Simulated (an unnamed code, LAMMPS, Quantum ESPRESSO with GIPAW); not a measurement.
# Si4Al6Ca2Na4O21: predicting 23Na parameters site by site

The model is an aluminosilicate glass of 37 atoms, Si4Al6Ca2Na4O21, relaxed by DFT.

| atom | surroundings | mean bond (Å) |
| --- | --- | --- |
| Na13 | Na[5] | 2.539 |
| Na14 | Na[4] | 2.511 |
| Na15 | Na[4] | 2.498 |
| Na16 | Na[7] | 2.604 |

**Question.** What NMR parameters does DFT with PBE give for these sites (GIPAW shieldings, PAW field gradients)?

To turn shieldings into shifts, lines fitted to measured solids are used. 23Na: δ = (558.5 − σ) / 1.367, zero at aqueous Na+, fitted to 5 measured sites in Na2S, Na2Si2O5, NaCl, NaF and NaOH, with a scatter of 2.9 ppm (standard error over the points kept). Those crystals were relaxed in atoms and cell by the unnamed code on the PAW set used for this model (soft_1). The σ that goes into the line is σ_iso plus the shape term of a spherical sample, 7.4 ppm here. No line is used for 43Ca: fewer than four measured compounds were at hand. Of the shifts, some of 23Na (fitted from 7.17 to 49.8 ppm) lie beyond the fitted range, where the error can exceed the scatter.

σ_iso holds no macroscopic shape term. C_Q is for 23Na.

| atom | σ_iso (ppm) | span (ppm) | δ_iso (ppm) | C_Q (MHz) | η_Q |
| --- | --- | --- | --- | --- | --- |
| Na13 | 548.0 | 22.8 | 2.3 | -2.25 | 0.16 |
| Na14 | 543.8 | 53.7 | 5.4 | 5.65 | 0.80 |
| Na15 | 554.4 | 46.1 | -2.4 | 4.64 | 0.91 |
| Na16 | 538.4 | 29.4 | 9.3 | -3.05 | 0.63 |

The shares of structural units belong to this one small cell, cooled at 20 K/ps, and are not those of a real glass; strain and the lack of motion tend to raise C_Q of tetrahedral and modifier sites. The response used a single k-point, (¼, ¼, ¼). In tests on three oxide cells of about 25 atoms that left errors of 1 to 3.5 ppm on Si and Al, under 1 ppm on B, Li and H and 5 to 12 ppm on O (r.m.s., against a shifted 2×2×2 mesh); other nuclei were not tested. Spans missed by up to 10 ppm on Si and Al and by tens of ppm on O, so none are given for anions. The reference line of 23Na has a scatter of 2.9 ppm.

Measured cost of this study's runs, whether or not they are used above (PBE, Na4Ca2Al6Si4O21, 37 atoms), on shared hosts:

| program | run | k-mesh | cutoff | hardware | wall time |
| --- | --- | --- | --- | --- | --- |
| unnamed code | SCF and fields at the nuclei | 2×2×2 | 420 eV | 4 threads of Arm Neoverse V1 | 21 s |

Each time is that of one step. Some steps read the files of earlier runs, which need not all be listed here.

[Hosts, paths, dates, database ids (printed as entryN), source tags and the programs' standing remarks are cut or masked in the printed files.]

[Where a shifted k mesh is named, it is that of the shielding runs; field gradients and relaxations by the unnamed code can have run on the unshifted mesh.]

[This study's Quantum ESPRESSO runs used a patched development version (8.0dev).]
